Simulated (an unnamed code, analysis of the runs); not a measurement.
**From contact to tunnelling in a linear Pt chain**

How fast does the current decay across a gap in a linear Pt chain?

Method: DFT PBE, plane waves, PAW; relaxation of a chain's period, in the first sound run; inputs show where later runs differ, in the unnamed code.

This is a report of a sequence of runs, with most program output left out.

**1. The starting structure**

The cell holds 1 atom: 1 Pt. Its edges and angles: a = 7.500 Å, b = 7.500 Å, c = 2.530 Å, α = 90.0°, β = 90.0°, γ = 90.0°. Vacuum lies along a and b. The structure's axis is c.

**2. Relaxation of atoms and period**

Band widths follow the bond lengths, so the chain is relaxed first. The atoms and the third cell vector are free; the box across stays fixed as vacuum. Moments are seeded so that a magnetic state can form if it lies lower. A Fermi-Dirac smearing is set since the result may be a metal. The pressure printed is a third of the stress's trace over the whole box, vacuum included; only the stress along the axis is relaxed.

input.yaml reads:

```yaml
crystal:
  lattice:
    - [7.5, 0.0, 0.0]
    - [0.0, 7.5, 0.0]
    - [0.0, 0.0, 2.5296]
  atoms:
    - { symbol: Pt, position: [0.5, 0.5, 0.0], spin: 0.6 }
magnetization:
  spin_polarized: true
kpoints:
  mp_grid: { grid: [1, 1, 32] }
scf:
  occupations: { method: fermi_dirac, width: 0.05 }
hamiltonian:
  xc: pbe
relax:
  cell: { fix: [a, b, alpha, beta, gamma] }
  max_steps: 60
```

Run with:

```sh
> dft run input.yaml --threads 4 --pin off --max-ram 8192MiB --backend cpu --events-out ev --progress --plain --runs-dir out
```

Run time: 5.6 s. Hardware: 4 threads of Intel Xeon Platinum 8488C (Sapphire Rapids), shared host; peak memory 0.54 GiB; 19 s of CPU time.

Relaxation path:

| step | energy less that of the first step (eV) | largest force component (eV/Å) | pressure (GPa) | volume (Å³) |
| --- | --- | --- | --- | --- |
| 1 | 0.0000 | 0.0000 | -1.94 | 142.29 |
| 2 | -0.1833 | 0.0000 | -0.87 | 135.35 |
| 3 | -0.1956 | 0.0000 | 0.61 | 130.14 |
| 4 | -0.2083 | 0.0000 | -0.08 | 132.27 |
| 5* | -0.2070 | 0.0000 | -0.08 | 132.27 |

Relaxation steps marked * repeat the geometry before them on a plane-wave basis chosen anew for their cell, so energy and pressure can jump there.

| cell as run | before | after | change |
| --- | --- | --- | --- |
| c (Å) | 2.530 | 2.352 | -7.0 % |

Final coordinates:

```
Pt
1.0
     7.50000    0.00000    0.00000
     0.00000    7.50000    0.00000
     0.00000    0.00000    2.35152
Pt
1
Direct
  0.50000 0.50000 0.00000
```

Numbers from this step:

| Item | Value |
| --- | --- |
| energy at zero smearing | -12520.4145 eV |
| cell length along the wire | 2.352 Å |

The cell's length comes to 2.352 Å with no moment.

**3. The wire at its relaxed period**

This step: DFT PBE, plane waves, PAW; channels and complex bands of a perfect chain (unnamed code).

At the relaxed period the Bloch states of the perfect chain are found at each energy: those that move forward count the open channels, and those that decay describe how a disturbance dies away inside the wire itself. An energy step of 0.035 eV is under the 0.039 eV that the program asks for its thermal average at 300 K.

input.yaml reads:

```yaml
crystal:
  lattice:
    - [7.5, 0.0, 0.0]
    - [0.0, 7.5, 0.0]
    - [0.0, 0.0, 2.3515161838]
  atoms:
    - { symbol: Pt, position: [0.5, 0.5, 0.0] }
kpoints:
  mp_grid: { grid: [1, 1, 35] }
scf:
  occupations: { method: fermi_dirac, width: 0.05 }
hamiltonian:
  xc: pbe
output:
  transmission:
    e_range: [-2, 2]
    de: 0.035
    kmesh: [1, 1]
    reduced_basis: true
    leads: [[0, 0]]
```

Wall time 5.3 s (4 threads); peak memory 0.55 GiB.

This step gave:

| Property | Result |
| --- | --- |
| energy at zero smearing | -12520.4179 eV |
| channels at the energy nearest the Fermi level, one spin | 4 |
| conductance of the lead as this run defines it | 4.000 G₀ |
| band gap | 0 eV |

Open channels of the lead, one spin against energy, zero at the Fermi level:

energy (eV), open channels of the lead, one spin and a bar from the least value:
```
   -2.000       3.00 ############
   -1.790       3.00 ############
   -1.615       4.00 ##################
   -1.405       6.00 ##############################
   -1.195       6.00 ##############################
   -0.985       6.00 ##############################
   -0.810       6.00 ##############################
   -0.600       6.00 ##############################
   -0.390       4.00 ##################
   -0.215       4.00 ##################
   -0.005       4.00 ##################
    0.205       4.00 ##################
    0.415       3.00 ############
    0.590       3.00 ############
    0.800       3.00 ############
    1.010       1.00 
    1.185       1.00 
    1.395       1.00 
    1.605       1.00 
    1.815       1.00
```

The slowest values at each energy, most degenerate partners merged, listed up to 1.5 1/Å. Table of Im kz of the slowest decaying states by energy, zero at the Fermi level:

| energy (eV) | decay 1 (Å⁻¹) | decay 2 (Å⁻¹) | decay 3 (Å⁻¹) | decay 4 (Å⁻¹) |
| --- | --- | --- | --- | --- |
| -2.000 | 0.297 | 0.522 | 0.526 | 1.42 |
| -1.790 | 0.109 | 0.377 | 0.381 | 1.40 |
| -1.615 | 0.155 | 0.166 | 1.39 | 1.40 |
| -1.405 | 1.37 | 1.38 | - | - |
| -1.195 | 1.35 | 1.35 | - | - |
| -0.985 | 1.33 | 1.33 | 1.48 | - |
| -0.810 | 1.31 | 1.32 | 1.47 | - |
| -0.600 | 1.29 | 1.29 | 1.45 | - |
| -0.390 | 0.173 | 0.174 | 1.27 | 1.27 |
| -0.215 | 0.347 | 0.347 | 1.25 | 1.25 |
| -0.005 | 0.465 | 0.465 | 1.23 | 1.23 |
| 0.205 | 0.549 | 0.549 | 1.21 | 1.21 |
| 0.415 | 0.0992 | 0.614 | 0.614 | 1.18 |
| 0.590 | 0.204 | 0.659 | 0.659 | 1.16 |
| 0.800 | 0.279 | 0.705 | 0.705 | 1.14 |
| 1.010 | 0.0724 | 0.335 | 0.745 | 0.745 |
| 1.185 | 0.122 | 0.373 | 0.773 | 0.773 |
| 1.395 | 0.157 | 0.412 | 0.804 | 0.804 |
| 1.605 | 0.180 | 0.445 | 0.831 | 0.831 |
| 1.815 | 0.196 | 0.473 | 0.856 | 0.856 |

By hand: the program gives 5.5098 × 10^14 S/m² over the cell's cross-section of 56.25 Å² = 5.625 × 10^-19 m², so one cell conducts 3.099 × 10^-4 S. Divided by G0 = 2e²/h = 7.748 × 10^-5 S this is 4.00 G0, a resistance of 3.23 kΩ.

At the computed energy nearest the Fermi level there are 4 channels a spin, and the thermal average gives 4.00 G₀.

**4. Transmission between the leads, stretch of the bond -0.2 Å, k-mesh 1×1×5**

This step: DFT PBE, plane waves, PAW; transmission of a junction in a chain (unnamed code).

System of this step: linear Pt chain. The cell holds 12 atoms: 12 Pt. Its edges and angles: a = 7.500 Å, b = 7.500 Å, c = 28.018 Å, α = 90.0°, β = 90.0°, γ = 90.0°. Vacuum lies along a and b. The structure's axis is c.

The cell is now read as a scatterer between two semi-infinite leads, named by two sites one period apart. The scattering states in its self-consistent potential are matched to the leads' states at each energy. One point across is taken, as for a wire in vacuum.

input.yaml reads:

```yaml
crystal:
  lattice:
    - [7.5, 0.0, 0.0]
    - [0.0, 7.5, 0.0]
    - [0.0, 0.0, 28.0181942054]
  atoms:
    - { symbol: Pt, position: [0.5, 0.5, 0.0] }
    - { symbol: Pt, position: [0.5, 0.5, 0.083928185] }
    - { symbol: Pt, position: [0.5, 0.5, 0.16785637] }
    - { symbol: Pt, position: [0.5, 0.5, 0.251784555] }
    - { symbol: Pt, position: [0.5, 0.5, 0.33571274] }
    - { symbol: Pt, position: [0.5, 0.5, 0.419640924] }
    - { symbol: Pt, position: [0.5, 0.5, 0.496430891] }
    - { symbol: Pt, position: [0.5, 0.5, 0.580359076] }
    - { symbol: Pt, position: [0.5, 0.5, 0.66428726] }
    - { symbol: Pt, position: [0.5, 0.5, 0.748215445] }
    - { symbol: Pt, position: [0.5, 0.5, 0.83214363] }
    - { symbol: Pt, position: [0.5, 0.5, 0.916071815] }
kpoints:
  mp_grid: { grid: [1, 1, 5] }
scf:
  occupations: { method: fermi_dirac, width: 0.05 }
hamiltonian:
  xc: pbe
output:
  transmission:
    e_range: [-2, 2]
    de: 0.035
    kmesh: [1, 1]
    reduced_basis: true
    leads: [[11, 0]]
  dos: { projected: true, e_range: [-4, 3] }
  write_potential: true
  write_density: true
  volumetric_format: npy
```

Wall time 45 s (4 threads); peak memory 2.9 GiB; 2.7 min of CPU time.

Numbers from this step:

```
energy at zero smearing                                      : -150244.5330 eV
transmission at the energy nearest the Fermi level, one spin : 3.926
step of the lead's Hamiltonian                               : 1.6 meV
conductance of the junction                                  : 3.926 G₀
```

Table of transmission, one spin by energy, zero at the Fermi level:

| energy (eV) | transmission, one spin |
| --- | --- |
| -2.000 | 2.66 |
| -1.895 | 2.82 |
| -1.790 | 2.83 |
| -1.685 | 3.16 |
| -1.615 | 3.34 |
| -1.510 | 4.37 |
| -1.405 | 5.35 |
| -1.300 | 5.57 |
| -1.195 | 5.68 |
| -1.090 | 5.74 |
| -1.055 | 5.75 |
| -0.985 | 5.74 |
| -0.915 | 5.70 |
| -0.810 | 5.53 |
| -0.705 | 5.10 |
| -0.600 | 4.61 |
| -0.495 | 4.60 |
| -0.390 | 3.87 |
| -0.285 | 3.89 |
| -0.215 | 3.90 |
| -0.110 | 3.92 |
| -0.005 | 3.93 |
| 0.100 | 3.93 |
| 0.205 | 3.91 |
| 0.310 | 3.67 |
| 0.415 | 2.93 |
| 0.485 | 2.92 |
| 0.590 | 2.89 |
| 0.695 | 2.83 |
| 0.800 | 2.64 |
| 0.905 | 1.000 |
| 1.010 | 1.000 |
| 1.115 | 1.000 |
| 1.185 | 1.000 |
| 1.290 | 1.000 |
| 1.395 | 1.000 |
| 1.500 | 1.000 |
| 1.605 | 1.000 |
| 1.710 | 1.000 |
| 1.815 | 1.000 |
| 1.885 | 1.000 |

Open channels of the lead, one spin against energy, zero at the Fermi level:

| energy (eV) | open channels of the lead, one spin |
| --- | --- |
| -2.000 | 3 |
| -1.790 | 4 |
| -1.615 | 5 |
| -1.405 | 6 |
| -1.195 | 6 |
| -0.985 | 6 |
| -0.810 | 6 |
| -0.600 | 6 |
| -0.390 | 4 |
| -0.215 | 4 |
| -0.005 | 4 |
| 0.205 | 4 |
| 0.415 | 3 |
| 0.590 | 3 |
| 0.800 | 3 |
| 1.010 | 1 |
| 1.185 | 1 |
| 1.395 | 1 |
| 1.605 | 1 |
| 1.815 | 1 |

Projected DOS an atom over height of the atomic layer and energy from the Fermi level. Layers: Pt Pt Pt Pt Pt Pt Pt Pt Pt Pt Pt Pt (hydrogen named only where alone); broadened by a Gaussian of 0.15 eV, since few k-points sample the long cell.

Ten even steps from '0' (0.14 states/eV) to '9' (5.19 states/eV), each cell a mean:
```
000000000000
000000000000
111112211111
211111111112
222222222222
222222222222
223222222322
555642246555
877985589778
767676676767
676785587676
898994499898
888753357888
333239932333
111128821111
101011110101
101010010101
111010010111
120120021021
111220022111
212320023212
124320023421
```
Columns: height of the atomic layer (Å) from 2.3e-9 to 25.7; rows upwards: energy from the Fermi level (eV) from -3.98 to 1.47.

By hand: the program gives 5.4075 × 10^14 S/m² over the cell's cross-section of 56.25 Å² = 5.625 × 10^-19 m², so one cell conducts 3.042 × 10^-4 S. Divided by G0 = 2e²/h = 7.748 × 10^-5 S this is 3.93 G0, a resistance of 3.29 kΩ.

The conductance is 3.93 G₀, with 4 channels a spin open in the lead. The lead's Hamiltonian steps by 1.6 meV, which the program lets pass, though it counts in the error estimate.

**5. Transmission between the leads, stretch of the bond 0.3 Å, k-mesh 1×1×5**

The bond is now opened by 0.3 Å, the other bonds kept.

The cell differs from the one that the last finished run ended in (c 28.018 → 28.518 Å).

input.yaml, the sections that differ from step 4:

```yaml
crystal:
  lattice:
    - [7.5, 0.0, 0.0]
    - [0.0, 7.5, 0.0]
    - [0.0, 0.0, 28.5181942054]
  atoms:
    - { symbol: Pt, position: [0.5, 0.5, 0.0] }
    - { symbol: Pt, position: [0.5, 0.5, 0.0824567] }
    - { symbol: Pt, position: [0.5, 0.5, 0.1649134] }
    - { symbol: Pt, position: [0.5, 0.5, 0.2473701] }
    - { symbol: Pt, position: [0.5, 0.5, 0.3298268] }
    - { symbol: Pt, position: [0.5, 0.5, 0.4122835] }
    - { symbol: Pt, position: [0.5, 0.5, 0.5052598] }
    - { symbol: Pt, position: [0.5, 0.5, 0.5877165] }
    - { symbol: Pt, position: [0.5, 0.5, 0.6701732] }
    - { symbol: Pt, position: [0.5, 0.5, 0.7526299] }
    - { symbol: Pt, position: [0.5, 0.5, 0.8350866] }
    - { symbol: Pt, position: [0.5, 0.5, 0.9175433] }
# kpoints, scf, hamiltonian, output: as in step 4
```

Run time: 32 s. Hardware: 4 threads; peak memory 2.9 GiB; 1.9 min of CPU time.

This step gave:

```
energy at zero smearing                                      : -150244.5713 eV
transmission at the energy nearest the Fermi level, one spin : 3.726
step of the lead's Hamiltonian                               : 4.2 meV
conductance of the junction                                  : 3.724 G₀
```

Table of transmission, one spin by energy, zero at the Fermi level:

energy (eV), transmission, one spin and a bar from the least value:
```
    -2.00       2.21 ########
    -1.90       2.26 #########
    -1.79       2.32 #########
    -1.69       2.44 ##########
    -1.58       2.60 ###########
    -1.48       2.70 ############
    -1.37       2.89 #############
    -1.23       3.16 ###############
    -1.12       3.36 ################
    -1.02       3.61 ##################
    -0.92       3.93 ####################
    -0.81       4.24 ######################
    -0.70       4.60 #########################
    -0.60       5.37 ##############################
    -0.49       3.97 ####################
    -0.39       3.52 #################
    -0.28       3.58 ##################
    -0.18       3.64 ##################
    -0.07       3.70 ###################
    -0.01       3.73 ###################
     0.07       3.74 ###################
     0.17       3.71 ###################
     0.28       3.41 #################
     0.38       2.79 ############
     0.48       2.74 ############
     0.59       2.66 ###########
     0.69       2.49 ##########
     0.80       2.12 ########
     0.91       1.16 #
     1.01       0.99 
     1.11       0.99 
     1.22       0.99 
     1.36       1.00 
     1.47       1.00 
     1.57       1.00 
     1.68       1.00 
     1.78       1.00 
     1.89       1.00 
     1.99       1.00
```

Projected DOS an atom over height of the atomic layer and energy from the Fermi level. Layers: Pt Pt Pt Pt Pt Pt Pt Pt Pt Pt Pt Pt (hydrogen named only where alone); broadened by a Gaussian of 0.15 eV, since few k-points sample the long cell.

Ten even steps from '_' (0.13 states/eV) to '@' (6.19 states/eV), each cell a mean:
```
________________________
________________________
..........____..........
........................
..::::::::::::::::::::..
::::::::::::::::::::::::
::::..::::----::::..::::
======--==%%%%==--======
**##**++++@@@@++++**##**
++++++**==####==**++++++
**++**++********++**++**
######**@@====@@**######
****##%%**::::**%%##****
::--::--..::::..--::--::
__..__..__....__..__..__
....__..__....__..__....
______..__....__..______
..__::__........__::__..
......__........__......
..::..__::....::__..::..
::..__::::....::::__..::
....::==--____--==::....
```
Columns: height of the atomic layer (Å) from 0 to 26.2 (not evenly spaced); rows upwards: energy from the Fermi level (eV) from -3.98 to 1.47.

The conductance is 3.72 G₀, with 4 channels a spin open in the lead. The conductance is 0.95 times that of the last run that gave one. The lead's Hamiltonian steps by 4.2 meV, which the program lets pass, though it counts in the error estimate.

**6. Conductance and thermopower from T(E)**

This step: Landauer integrals over the computed T(E), interpolated linearly between its energies (analysis of the runs above).

Conductance and thermopower are moments of T(E) over the thermal window; sliding the window along E stands for a gate that leaves T(E) rigid.

This step gave:

```
conductance at 300 K, interpolated from T(E) : 3.724 G₀
thermopower at 300 K                         : -0.5440 μV/K
Lorenz number over L0                        : 0.9964
```

T(E) held rigid; rough near sharp steps of T(E). Conductance at 300 K against shift of the leads' level:

shift of the leads' level (eV), conductance at 300 K (G₀) and a bar from the least value:
```
    -1.65       2.48 ###########
    -1.55       2.61 ############
    -1.45       2.75 #############
    -1.40       2.84 ##############
    -1.30       3.03 ###############
    -1.20       3.22 ################
    -1.10       3.42 ##################
    -1.05       3.54 ###################
    -0.95       3.82 #####################
    -0.85       4.13 #######################
    -0.75       4.45 #########################
    -0.65       4.94 #############################
    -0.60       5.08 ##############################
    -0.50       4.16 #######################
    -0.40       3.56 ###################
    -0.30       3.58 ###################
    -0.20       3.63 ###################
    -0.15       3.66 ####################
    -0.05       3.71 ####################
     0.05       3.73 ####################
     0.15       3.71 ####################
     0.20       3.63 ###################
     0.30       3.21 ################
     0.40       2.81 #############
     0.50       2.73 #############
     0.60       2.63 ############
     0.65       2.56 ###########
     0.75       2.29 ##########
     0.85       1.72 #####
     0.95       1.08 #
     1.05       1.00 
     1.10       1.00 
     1.20       0.99 
     1.30       1.00 
     1.40       1.00 
     1.45       1.00 
     1.55       1.00 
     1.65       1.00
```

T(E) held rigid; rough near sharp steps of T(E). Table of thermopower at 300 K by shift of the leads' level:

| shift of the leads' level (eV) | thermopower at 300 K (μV/K) |
| --- | --- |
| -1.6 | -3.79 |
| -1.4 | -4.72 |
| -1.2 | -4.34 |
| -1.0 | -5.66 |
| -0.8 | -5.47 |
| -0.6 | 2.15 |
| -0.4 | 3.08 |
| -0.2 | -1.11 |
| 0.0 | -0.544 |
| 0.2 | 4.62 |
| 0.4 | 4.45 |
| 0.6 | 3.62 |
| 0.8 | 20.1 |
| 1.0 | 6.15 |
| 1.2 | -0.00768 |
| 1.4 | -0.0156 |
| 1.6 | -0.0188 |

The two levels move by half the bias each and T(E) is held rigid. Current from the zero-bias T(E) against bias:

| bias (V) | current from the zero-bias T(E) (μA) |
| --- | --- |
| 0.000 | 0 |
| 0.100 | 28.8 |
| 0.200 | 57.6 |
| 0.300 | 86.3 |
| 0.400 | 115 |
| 0.500 | 142 |
| 0.600 | 169 |
| 0.700 | 195 |
| 0.800 | 220 |
| 0.900 | 245 |
| 1.000 | 270 |
| 1.100 | 298 |
| 1.200 | 328 |
| 1.300 | 357 |
| 1.400 | 386 |
| 1.500 | 413 |
| 1.600 | 438 |
| 1.700 | 462 |
| 1.800 | 483 |
| 1.900 | 503 |
| 2.000 | 521 |

By hand, Mott's formula: S = −(π²k²T/3e) d ln T/dE, and π²k²T/3e = 7.33 μV/K × eV at 300 K. The computed T is 3.70 at -0.075 eV and 3.74 at +0.065 eV, so d ln T/dE ≈ 0.0845 per eV and S ≈ -0.620 μV/K, against -0.544 from the integrals.

The thermopower is -0.544 μV/K. The Lorenz ratio is 1.00, where the Wiedemann-Franz law gives 1. Moving the level by up to 0.1 eV either way gives -0.94 to 0.55 μV/K.

**7. Transmission between the leads, stretch of the bond 0.7 Å, k-mesh 1×1×5**

This step: DFT PBE, plane waves, PAW; transmission of a junction in a chain (unnamed code).

The bond is now opened by 0.7 Å, the other bonds kept.

The cell differs from the one that the last finished run ended in (c 28.518 → 28.918 Å).

input.yaml, the sections that differ from step 5:

```yaml
crystal:
  lattice:
    - [7.5, 0.0, 0.0]
    - [0.0, 7.5, 0.0]
    - [0.0, 0.0, 28.9181942054]
  atoms:
    - { symbol: Pt, position: [0.5, 0.5, 0.0] }
    - { symbol: Pt, position: [0.5, 0.5, 0.081316149] }
    - { symbol: Pt, position: [0.5, 0.5, 0.162632298] }
    - { symbol: Pt, position: [0.5, 0.5, 0.243948446] }
    - { symbol: Pt, position: [0.5, 0.5, 0.325264595] }
    - { symbol: Pt, position: [0.5, 0.5, 0.406580744] }
    - { symbol: Pt, position: [0.5, 0.5, 0.512103107] }
    - { symbol: Pt, position: [0.5, 0.5, 0.593419256] }
    - { symbol: Pt, position: [0.5, 0.5, 0.674735405] }
    - { symbol: Pt, position: [0.5, 0.5, 0.756051554] }
    - { symbol: Pt, position: [0.5, 0.5, 0.837367702] }
    - { symbol: Pt, position: [0.5, 0.5, 0.918683851] }
# kpoints, scf, hamiltonian, output: as in step 5
```

The job ended after 31 s (4 threads; peak memory 3 GiB).

Transmission, one spin against energy, zero at the Fermi level:

energy (eV), transmission, one spin and a bar from the least value:
```
    -2.00       0.83 
    -1.90       0.88 #
    -1.79       0.96 ##
    -1.69       1.02 ##
    -1.58       1.09 ###
    -1.48       1.17 ####
    -1.37       1.25 #####
    -1.23       1.34 ######
    -1.12       1.40 #######
    -1.02       1.46 #######
    -0.92       1.55 ########
    -0.81       1.65 ##########
    -0.70       1.73 ###########
    -0.60       1.85 ############
    -0.49       3.39 ##############################
    -0.39       1.99 ##############
    -0.28       2.12 ###############
    -0.18       2.25 #################
    -0.07       2.40 ##################
    -0.01       2.48 ###################
     0.07       2.53 ####################
     0.17       2.43 ###################
     0.28       2.11 ###############
     0.38       1.94 #############
     0.48       1.82 ############
     0.59       1.65 ##########
     0.69       1.43 #######
     0.80       1.19 ####
     0.91       0.98 ##
     1.01       0.93 #
     1.11       0.94 #
     1.22       0.94 #
     1.36       0.94 #
     1.47       0.94 #
     1.57       0.95 #
     1.68       0.95 #
     1.78       0.95 #
     1.89       0.95 #
     1.99       0.96 ##
```

The conductance is 2.48 G₀, with 4 channels a spin open in the lead. The conductance is 0.67 times that of the last run that gave one. The lead's Hamiltonian steps by 8.1 meV, which the program lets pass, though it counts in the error estimate.

[end of part 1 of 2]

[Logs are printed without paths, hosts, clocks, repeated set-up lines and the standing remarks that a program may print on its own settings, such as how far it seeks lower states.]

[Hosts, paths, dates, database ids (printed as entryN), source tags and the programs' standing remarks are cut or masked in the printed files.]
